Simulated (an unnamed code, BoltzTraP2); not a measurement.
# Band extrema and thermoelectric coefficients of KCuI2 (invented, alpha-NaFeO2 type), part 2 of 4

How do electrons and holes move in KCuI2 (invented, alpha-NaFeO2 type)? Find the band edges, their curvature and the transport coefficients against doping.

unnamed code; DFT PBE, scalar-relativistic, plane waves, PAW.

So far, gap on the ground-state mesh (eV): step 2 (a first look on a coarse mesh) 1.37; step 3 (relaxing cell and atoms) 1.50.

## Step 4: Relaxation

Band edges move by tens of meV for each per cent of volume, so cell and ions are relaxed before anything is read from the bands.

input.yaml reads:

```yaml
crystal:
  lattice:
    - [2.2207179448, 1.2821321032, 7.6699170396]
    - [-2.2207179448, 1.2821321032, 7.6699170396]
    - [0.0, -2.5642642065, 7.6699170396]
  atoms:
    - { symbol: K, position: [1.0, 0.0, 0.0] }
    - { symbol: Cu, position: [0.5, 0.5, 0.5] }
    - { symbol: I, position: [0.2311615506, 0.2311615506, 0.2311615506] }
    - { symbol: I, position: [0.7688384494, 0.7688384494, 0.7688384494] }
kpoints:
  mp_grid: { grid: [9, 9, 9] }
hamiltonian:
  xc: pbe
scf:
  occupations: { method: gaussian, width: 0.02 }
output:
  forces: true
  stress: true
  eigenvalues: true
  write_density: true
  write_potential: true
  elf: true
  volumetric_format: npy
relax:
  adjacent_minimum: "off"
  f_tol: 0.005
  max_steps: 80
  cell: { stress_tol: 0.05 }
```

On the command line:

```
$ dft run input.yaml --threads 2 --pin off --max-ram 5120MiB --backend cpu --events-out ev --progress --plain --runs-dir out
```

Numbers of over 12 decimals in the logs are rounded to 6 here.

What it wrote:

```text
[...]
Crystal: 4 atoms, lattice volume = 131.029 Å³
Basis set: ecut = 420 eV, 2569 PW (Γ), FFT grids on a1−a2, a2, −a2+a3, exchange–correlation on 60×120×60 points (8 copies of the dense FFT grid, shifted against one another)
Bands: 38, of which v1, the nominal top of the filled ones, is band 31 counted from 1 (30 counted from 0)
Symmetry: 12 space group operations
[...]
k-points: 85 of 729
[...]
SCF iter   1: F=—  HF=-23191.241032 eV  |F-HF|=—  |Δ(HF+E_count)|=         —  Δρ=1.11e-3  dr2=3.30e-3  ethr=1.77e-3  ⟨swp⟩=8.8  Hψ=15381  notcnv=0  defer=2
[...]
SCF iter   7: F=-23191.240064 eV  HF=-23191.240064 eV  |F-HF|=1.46e-8  |Δ(HF+E_count)|=   2.18e-7  Δρ=9.56e-6  dr2=8.38e-8  ethr=1.61e-10  ⟨swp⟩=15.1  Hψ=24076  notcnv=0
SCF 1 converged in 7 iterations: F = -23191.240064 eV  dr2 = 8.38e-8
[...]
relax step   1: F+E_penalty+E_count = -23191.24006354 eV  Δ(F+E_penalty+E_count) = +0.000e0 eV  max|allowed force component| = 3.022e-2 eV/Å  Δτ_max = 0.0000 Å  P = +0.114 GPa  Ω = 131.029 Å³  (7 SCF iters, dr2 threshold 1.00e-7 eV, accepted)
Crystal: 4 atoms, lattice volume = 131.425 Å³
Basis set: ecut = 420 eV, 2587 PW (Γ), FFT grids on a1−a2, a2, −a2+a3, exchange–correlation on 60×120×60 points (8 copies of the dense FFT grid, shifted against one another)
[...]
SCF iter   7: F=-23191.241701 eV  HF=-23191.241701 eV  |F-HF|=3.24e-8  |Δ(HF+E_count)|=   1.11e-8  Δρ=7.12e-6  dr2=7.22e-8  ethr=6.41e-10  ⟨swp⟩=11.3  Hψ=23481  notcnv=0
SCF 2 converged in 7 iterations: F = -23191.241701 eV  dr2 = 7.22e-8
relax step   2: F+E_penalty+E_count = -23191.24170070 eV  Δ(F+E_penalty+E_count) = -1.637e-3 eV  max|allowed force component| = 4.403e-2 eV/Å  Δτ_max = 0.0129 Å  P = -0.015 GPa  Ω = 131.425 Å³  energy of the carried Pulay correction = -6.044e-5 eV  (7 SCF iters, dr2 threshold 3.98e-7 eV, accepted)
Crystal: 4 atoms, lattice volume = 131.535 Å³
[...]
SCF iter   6: F=-23191.242247 eV  HF=-23191.242247 eV  |F-HF|=7.02e-9  |Δ(HF+E_count)|=   4.30e-8  Δρ=2.52e-6  dr2=1.02e-8  ethr=1.95e-10  ⟨swp⟩=10.9  Hψ=21847  notcnv=0
SCF 3 converged in 6 iterations: F = -23191.242247 eV  dr2 = 1.02e-8
relax step   3: F+E_penalty+E_count = -23191.24224686 eV  Δ(F+E_penalty+E_count) = -5.462e-4 eV  max|allowed force component| = 1.712e-2 eV/Å  Δτ_max = 0.0064 Å  P = -0.023 GPa  Ω = 131.535 Å³  energy of the carried Pulay correction = -7.714e-5 eV  (6 SCF iters, dr2 threshold 1.21e-7 eV, accepted)
[...]
relax step   4: F+E_penalty+E_count = -23191.24241836 eV  Δ(F+E_penalty+E_count) = -1.715e-4 eV  max|allowed force component| = 3.971e-4 eV/Å  Δτ_max = 0.0043 Å  P = -0.014 GPa  Ω = 131.510 Å³  energy of the carried Pulay correction = -7.335e-5 eV  (6 SCF iters, dr2 threshold 1.83e-8 eV, accepted)
[...]
SCF iter   8: F=-23191.242479 eV  HF=-23191.242479 eV  |F-HF|=7.28e-12  |Δ(HF+E_count)|=  3.20e-10  Δρ=1.47e-7  dr2=2.39e-11  ethr=1.00e-12  ⟨swp⟩=7.6  Hψ=16287  notcnv=0
SCF 5 converged in 8 iterations: F = -23191.242479 eV  dr2 = 2.39e-11
relax step   5: F+E_penalty+E_count = -23191.24247906 eV  Δ(F+E_penalty+E_count) = -6.070e-5 eV  max|allowed force component| = 4.407e-4 eV/Å  Δτ_max = 0.0000 Å  P = -0.015 GPa  Ω = 131.510 Å³  stress off target by 1.64e-2 GPa  SCF on the basis re-selected at this cell (its energy is not comparable with the rows above)  (8 SCF iters)
basis re-selected at this cell: Δ(F+E_penalty+E_count) = -6.070e-5 eV, ΔP = -0.001 GPa vs the last step (what re-selecting the basis moved, of the pressure what is left beyond the Pulay correction that the steps carried, after the strain that the cell walked since its last selection, with what the two solves' SCF thresholds leave and, on support functions, any second-order correction that the steps lacked; it is no m [...]
SCF converged after 8 iterations
Free energy (F): -23191.242479 eV
[...]
Internal energy: -23191.242479 eV  (E = F + TS)
E sigma→0 (E₀):  -23191.242479 eV
Fermi energy:    7.127093 eV
[...]
--- Forces (eV/Å), atoms counted from 1 ---
  atom   1  K     -0.00000000     0.00000000     0.00000000
  atom   2  Cu     0.00000000     0.00000000    -0.00000000
  atom   3  I      0.00000000    -0.00000000     0.00044069
  atom   4  I      0.00000000     0.00000000    -0.00044069
  max |Σ_I F_I| component: 2.31e-18 eV/Å
--- Stress (GPa, compression-positive) ---
       -0.016357       0.000000      -0.000000
        0.000000      -0.016357      -0.000000
       -0.000000      -0.000000      -0.011506
  P = ⅓ Tr σ = -0.0147 GPa (-0.147 kbar)
--- Band table (eV; the first three rows and the last of 85) ---
  k-point 0: bands = [... 27 lower, 5.4464, 5.5556, 6.3275, 6.3275, 7.8651, 9.8698, 10.6170, 11.7693, ... 3 higher]
  k-point 1: bands = [... 27 lower, 5.5203, 5.6096, 6.1909, 6.3066, 8.3210, 10.2114, 10.5108, 11.3092, ... 3 higher]
  k-point 2: bands = [... 27 lower, 5.5764, 5.6379, 6.0102, 6.2857, 8.9732, 10.0120, 10.6151, 11.7920, ... 3 higher]
  k-point 84: bands = [... 27 lower, 5.5135, 5.6429, 6.1942, 6.3438, 9.0524, 10.0893, 10.1920, 11.4474, ... 3 higher]
--- Relaxed structure (4 steps of the walk, 4 accepted, 1 SCFs on fresh bases) ---
[...]
cell:  # Å, volume = 131.5102 Å³
    - [2.209767, 1.275809, 7.774565]
    - [-2.209767, 1.275809, 7.774565]
    - [0, -2.551619, 7.774565]
  atoms:
    - { symbol: K, position: [1.0, 5.551115123125783e-17, -5.551115123125783e-17] }
    - { symbol: Cu, position: [0.500000, 0.500000, 0.500000] }
    - { symbol: I, position: [0.231259, 0.231259, 0.231259] }
    - { symbol: I, position: [0.768741, 0.768741, 0.768741] }
```

It took 44 s on 2 threads of Intel Xeon Platinum 8488C (Sapphire Rapids), shared host; peak memory 0.72 GiB.

Step by step:

```csv
step,energy less that of the first step (eV),largest force component (eV/Å),pressure (GPa),volume (Å³)
1,0.0000,0.0302,0.11,131.03
2,-0.0016,0.0440,-0.02,131.43
3,-0.0022,0.0171,-0.02,131.54
4,-0.0024,0.0004,-0.01,131.51
5*,-0.0024,0.0004,-0.01,131.51
```

Relaxation steps marked * repeat the geometry before them on a plane-wave basis chosen anew for their cell, so energy and pressure can jump there.

Forces are held to the 12 operations that the run works with; a distortion that breaks them can't arise in this run.

```csv
"conventional cell, symmetrised",before,after,change
a (Å),4.441,4.420,-0.5 %
b (Å),4.441,4.420,-0.5 %
c (Å),23.010,23.324,+1.4 %
volume (Å³/atom),32.76,32.88,+0.4 %
```

Final coordinates:

```xyz
4
Lattice="2.2098 1.2758 7.7746 -2.2098 1.2758 7.7746 0.0000 -2.5516 7.7746" Properties=species:S:1:pos:R:3 pbc="T T T"
K     2.2098    1.2758    7.7746
Cu    0.0000    0.0000   11.6618
I     0.0000    0.0000    5.3938
I     0.0000    0.0000   17.9299
```

Numbers from this step:

```yaml
free_energy: -23191.2425 eV
pressure: -0.01474 GPa
energy_per_atom: -5797.8106 eV
volume_per_atom: 32.88 Å³
vbm_k: 0.4444, 0.4444, 0.4444
gap_on_the_ground_state_mesh: 1.476 eV
direct_gap_on_the_ground_state_mesh: 1.538 eV
```

Electrostatic potential energy in the ac plane of the conventional cell at fractional y = 0.000, with atoms of K and Cu and I within 0.2 Å of it. With pseudopotentials it is smooth inside the atoms' cores, unlike the true potential.

Values in eV, 24 rows by 14 columns, each cell a mean:
```
-17 -14  -7   3   7   8   9   9   9   8   6  -1 -11 -16
  7   8   8   9   9   9   8   8   9   9   9   9   8   7
 11  11  10  10   9   8   6   6   7   8  10  10  11  11
 10  10  10  10  10   9   8   8   8   9  10  10  10  10
 -4  -4  -1   6   9   9   9   9   9   9   8   3  -3  -4
  9   3 -11  -5   6   9  10  10  10   8   2 -10  -6   8
 -4  -3   1   6   8   9   9   9   9   9   8   4  -1  -3
  9   9   9   9   8   7   6   6   7   7   8   9   9   9
 10   9   9   9   8   7   7   7   7   8   8   9   9  10
 10  10  10  10   9   8   8   8   8   9  10  10  10  10
  7   8   9   9   9   8   6   6   7   8   9   9   9   8
-20 -18  -9   5   9  10  10  10  10   9   7   0 -14 -19
-16 -13  -4   6   9   9   9   9   9   9   8   2 -10 -15
  9   9  10  10   9   7   6   6   7   8   9  10  10   9
 10  10  10  10   9   9   8   8   8   9  10  10  10  10
  9   9   9   9   8   7   6   6   7   7   8   9   9   9
  9   9   9   9   8   7   7   7   7   8   8   9   9   9
 -4  -5  -3   4   8   9  10  10  10   9   7   1  -5  -5
  8   2 -11  -4   6   9  10  10  10   8   2 -10  -7   7
 -2  -1   3   7   9   9   9   9   9   9   9   6   1  -2
 11  11  11  10  10   9   8   7   8   9  10  10  11  11
 10  10  10  10   9   7   6   6   7   8   9  10  10  10
  5   6   7   8   9   9   9   9   9   9   9   8   7   6
-20 -18 -10   2   6   8   9   9   9   8   5  -3 -15 -20
```
Columns run along a (4.4 Å; values clipped at the 3rd and 97th percentile), rows up along c (23.3 Å), edges of the conventional cell, whose origin can differ from the input's. Atoms in or near the plane, at fractional coordinates: K at (0.00, 0.00), Cu at (0.00, 0.50), I at (0.00, 0.23), I at (0.00, 0.77).

Valence density in the ac plane of the conventional cell at fractional y = 0.000, with atoms of K and Cu and I within 0.2 Å of it. It is the smooth field of the valence electrons, not physical close to the nuclei.

Ten steps, logarithmic in the rise over the least value, from '0' (0 e/Å³) to '9' (24 e/Å³), each cell a mean:
```
54310000000235
00000001000000
00000111110000
00000011000000
43210000001124
87421000012368
33210000001123
00000000000000
00000000000000
00000001000000
00000111110000
97410000000259
86310000000147
00000111110000
00000000000000
00000000000000
00000000000000
54210000001234
87421000011368
22110000001122
00000011100000
00000111110000
10000000000000
55310000000245
```
Columns run along a (4.4 Å), rows up along c (23.3 Å), edges of the conventional cell, whose origin can differ from the input's. Atoms in or near the plane, at fractional coordinates: K at (0.00, 0.00), Cu at (0.00, 0.50), I at (0.00, 0.23), I at (0.00, 0.77).

ELF in the ac plane of the conventional cell at fractional y = 0.000, with atoms of K and Cu and I within 0.2 Å of it. It is the smooth field of the valence electrons, not physical close to the nuclei.

Ten even steps from '0' (0.01) to '9' (0.82), each cell a mean:
```
99741012102689
11024678753101
00136788875200
21111222221112
77764111125777
34688410268753
78885200147888
54310011100235
00000011000000
00124666653100
11135788874211
63211233321125
43112344431123
01136888875210
00023455543100
00000011000000
66420011001356
77886300157887
34687410268753
77653111124677
10012333331101
00136888875200
22113577642112
99951001003799
```
Columns run along a (4.4 Å), rows up along c (23.3 Å), edges of the conventional cell, whose origin can differ from the input's. Atoms in or near the plane, at fractional coordinates: K at (0.00, 0.00), Cu at (0.00, 0.50), I at (0.00, 0.23), I at (0.00, 0.77).

## Step 5: Tighter thresholds

The runs that follow take small differences, which need a base closer to rest than an ordinary relaxation gives.

input.yaml reads:

```yaml
crystal:
  lattice:
    - [2.2097666254, 1.275809356, 7.7745651871]
    - [-2.2097666254, 1.275809356, 7.7745651871]
    - [0.0, -2.551618712, 7.7745651871]
  atoms:
    - { symbol: K, position: [1.0, 0.0, 0.0] }
    - { symbol: Cu, position: [0.5, 0.5, 0.5] }
    - { symbol: I, position: [0.2312591592, 0.2312591592, 0.2312591592] }
    - { symbol: I, position: [0.7687408408, 0.7687408408, 0.7687408408] }
kpoints:
  mp_grid: { grid: [9, 9, 9] }
hamiltonian:
  xc: pbe
scf:
  occupations: { method: fixed }
output:
  forces: true
  stress: true
  eigenvalues: true
relax:
  adjacent_minimum: "off"
  f_tol: 0.001
  max_steps: 60
  cell: { stress_tol: 0.01 }
```

What it wrote:

```text
[...]
Crystal: 4 atoms, lattice volume = 131.510 Å³
Basis set: ecut = 420 eV, 2593 PW (Γ), FFT grids on a1−a3, a2−a3, a3, exchange–correlation on 60×60×120 points (8 copies of the dense FFT grid, shifted against one another)
Bands: 38, of which v1, the nominal top of the filled ones, is band 31 counted from 1 (30 counted from 0)
Symmetry: 12 space group operations
[...]
--- Relaxed structure (2 steps of the walk, 2 accepted, 1 SCFs on fresh bases) ---
[...]
cell:  # Å, volume = 131.4560 Å³
    - [2.209357, 1.275573, 7.774241]
    - [-2.209357, 1.275573, 7.774241]
    - [0, -2.551146, 7.774241]
  atoms:
    - { symbol: K, position: [1.000000, -5.551115123125783e-17, 0.0] }
    - { symbol: Cu, position: [0.500000, 0.500000, 0.500000] }
    - { symbol: I, position: [0.231268, 0.231268, 0.231268] }
    - { symbol: I, position: [0.768732, 0.768732, 0.768732] }
[key lines of the parts left out:]
SCF converged after 7 iterations
Free energy (F): -23191.242482 eV
Fermi energy:    6.393522 eV
P = ⅓ Tr σ = -0.0061 GPa (-0.061 kbar)
```

The job ended after 25 s (2 threads; peak memory 0.69 GiB).

Little changed from the start: no atom moved by 0.005 Å and no cell edge by 0.1 %.

This step gave:

| Item | Value |
| --- | --- |
| pressure | -0.006130 GPa |
| volume per atom | 32.86 Å³ |
| gap on the ground-state mesh | 1.477 eV |
| direct gap on the ground-state mesh | 1.539 eV |

## Step 6: Band mesh and path

A mesh of 18×18×18 points at fixed density shows where the extrema lie and feeds the interpolation.

input.yaml reads:

```yaml
crystal:
  lattice:
    - [2.2093572056, 1.2755729774, 7.7742409555]
    - [-2.2093572056, 1.2755729774, 7.7742409555]
    - [0.0, -2.5511459548, 7.7742409555]
  atoms:
    - { symbol: K, position: [1.0, 0.0, 0.0] }
    - { symbol: Cu, position: [0.5, 0.5, 0.5] }
    - { symbol: I, position: [0.2312679504, 0.2312679504, 0.2312679504] }
    - { symbol: I, position: [0.7687320496, 0.7687320496, 0.7687320496] }
kpoints:
  mp_grid: { grid: [9, 9, 9] }
  band_path:
    path:
      - [[0.0, 0.0, 0.0], [0.5, 0.5, 0.5], [0.81538586, 0.18461414, 0.5]]
      - [[0.5, -0.18461414, 0.18461414], [0.5, 0.0, 0.0], [0.0, 0.0, 0.0], [0.34230707, -0.34230707, 0.0]]
      - [[0.65769293, 0.0, 0.34230707], [0.5, 0.0, 0.5], [0.0, 0.0, 0.0]]
    npoints: 8
hamiltonian:
  xc: pbe
scf:
  occupations: { method: gaussian, width: 0.01 }
  n_extra_bands: 10
output:
  eigenvalues: true
  boltztrap: { nscf_kmesh: [18, 18, 18] }
checkpoint:
  read: start.run
  write: ck
  compress: false
  write_wavefunctions: false
  write_every: 100000
```

What it wrote:

```text
Warning: checkpoint.read: basis.xc_grid differs: saved 2, current 1 (points along each axis for each point of the dense box; where the key is left out runs that use forces, runs that use the stress, dielectric runs by a finite field, finite-displacement phonons, runs of phonons.displacement_patterns under a GGA or a meta-GGA, phonons by method: dfpt, dielectric runs by the response, runs on support functions, runs on [...]
[...]
Crystal: 4 atoms, lattice volume = 131.456 Å³
Basis set: ecut = 420 eV, 2593 PW (Γ), FFT grids on a1−a3, a2−a3, a3
Bands: 41, of which v1, the nominal top of the filled ones, is band 31 counted from 1 (30 counted from 0)
Symmetry: 12 space group operations
[...]
k-points: 85 of 729
[...]
SCF iter   3: F=-23191.242491 eV  HF=-23191.242491 eV  |F-HF|=1.38e-10  |Δ(HF+E_count)|=  5.89e-10  Δρ=4.62e-7  dr2=1.51e-10  ethr=2.37e-12  ⟨swp⟩=1.0  Hψ=9860  notcnv=0
SCF 1 converged in 3 iterations: F = -23191.242491 eV  dr2 = 1.51e-10
[...]
NSCF: frozen V_eff on 59 k-points
[...]
SCF converged after 3 iterations
Free energy (F): -23191.242491 eV
[...]
Internal energy: -23191.242491 eV  (E = F + TS)
E sigma→0 (E₀):  -23191.242491 eV
Fermi energy:    7.132244 eV
[...]
--- Band table (eV; the first three rows and the last of 85) ---
  k-point 0: bands = [... 27 lower, 5.4504, 5.5597, 6.3322, 6.3322, 7.8709, 9.8748, 10.6220, 11.7747, ... 6 higher]
  k-point 1: bands = [... 27 lower, 5.5245, 5.6138, 6.1955, 6.3113, 8.3269, 10.2167, 10.5165, 11.3139, ... 6 higher]
  k-point 2: bands = [... 27 lower, 5.5806, 5.6421, 6.0147, 6.2903, 8.9789, 10.0174, 10.6200, 11.7969, ... 6 higher]
  k-point 84: bands = [... 27 lower, 5.5176, 5.6472, 6.1988, 6.3485, 9.0589, 10.0946, 10.1973, 11.4528, ... 6 higher]
```

Run time: 43 s. Hardware: 2 threads; peak memory 1.5 GiB; 85 s of CPU time.

Electronic bands along the path, in eV, zero at the Fermi level of the run; v1 is the highest filled band, c1 the lowest empty one:

```csv
point,v4,v3,v2,v1,c1,c2,c3,c4
Γ,-1.68,-1.57,-0.80,-0.80,0.74,2.74,3.49,4.64
halfway,-1.68,-1.56,-0.77,-0.77,1.22,2.70,3.29,4.39
T,-1.68,-1.56,-0.74,-0.74,1.77,2.66,2.97,4.22
halfway,-1.54,-1.50,-1.12,-0.93,2.09,2.90,3.86,4.02
H2,-1.55,-1.53,-1.05,-1.01,1.97,3.63,3.88,4.63
jump to H0,-1.55,-1.53,-1.05,-1.01,1.97,3.63,3.88,4.63
halfway,-1.58,-1.54,-1.03,-1.01,1.93,3.64,4.03,4.65
L,-1.60,-1.60,-1.00,-0.81,1.62,3.02,3.87,4.46
halfway,-1.55,-1.49,-1.13,-0.84,1.89,2.91,3.45,4.75
Γ,-1.68,-1.57,-0.80,-0.80,0.74,2.74,3.49,4.64
halfway,-1.53,-1.50,-1.06,-1.00,2.06,3.03,3.75,4.73
S0,-1.54,-1.53,-1.06,-1.01,1.97,3.80,3.86,4.48
jump to S2,-1.54,-1.53,-1.06,-1.01,1.97,3.80,3.86,4.48
halfway,-1.58,-1.56,-0.98,-0.95,1.57,3.15,3.35,4.49
F,-1.60,-1.60,-0.97,-0.84,1.16,2.76,2.93,4.92
halfway,-1.55,-1.51,-1.04,-0.82,1.95,2.54,3.54,4.76
Γ,-1.68,-1.57,-0.80,-0.80,0.74,2.74,3.49,4.64
```

On this path the gap is indirect, 1.48 eV, with the valence top at T and the conduction bottom at Γ. The least direct gap is 1.54 eV.

[end of part 2 of 4]

[Launcher and loader lines and one remark on files are left out of these logs.]

[Logs are printed without paths, hosts, clocks, repeated set-up lines and the standing remarks that a program may print on its own settings, such as how far it seeks lower states.]

[Hosts, paths, dates, database ids (printed as entryN), source tags and the programs' standing remarks are cut or masked in the printed files.]
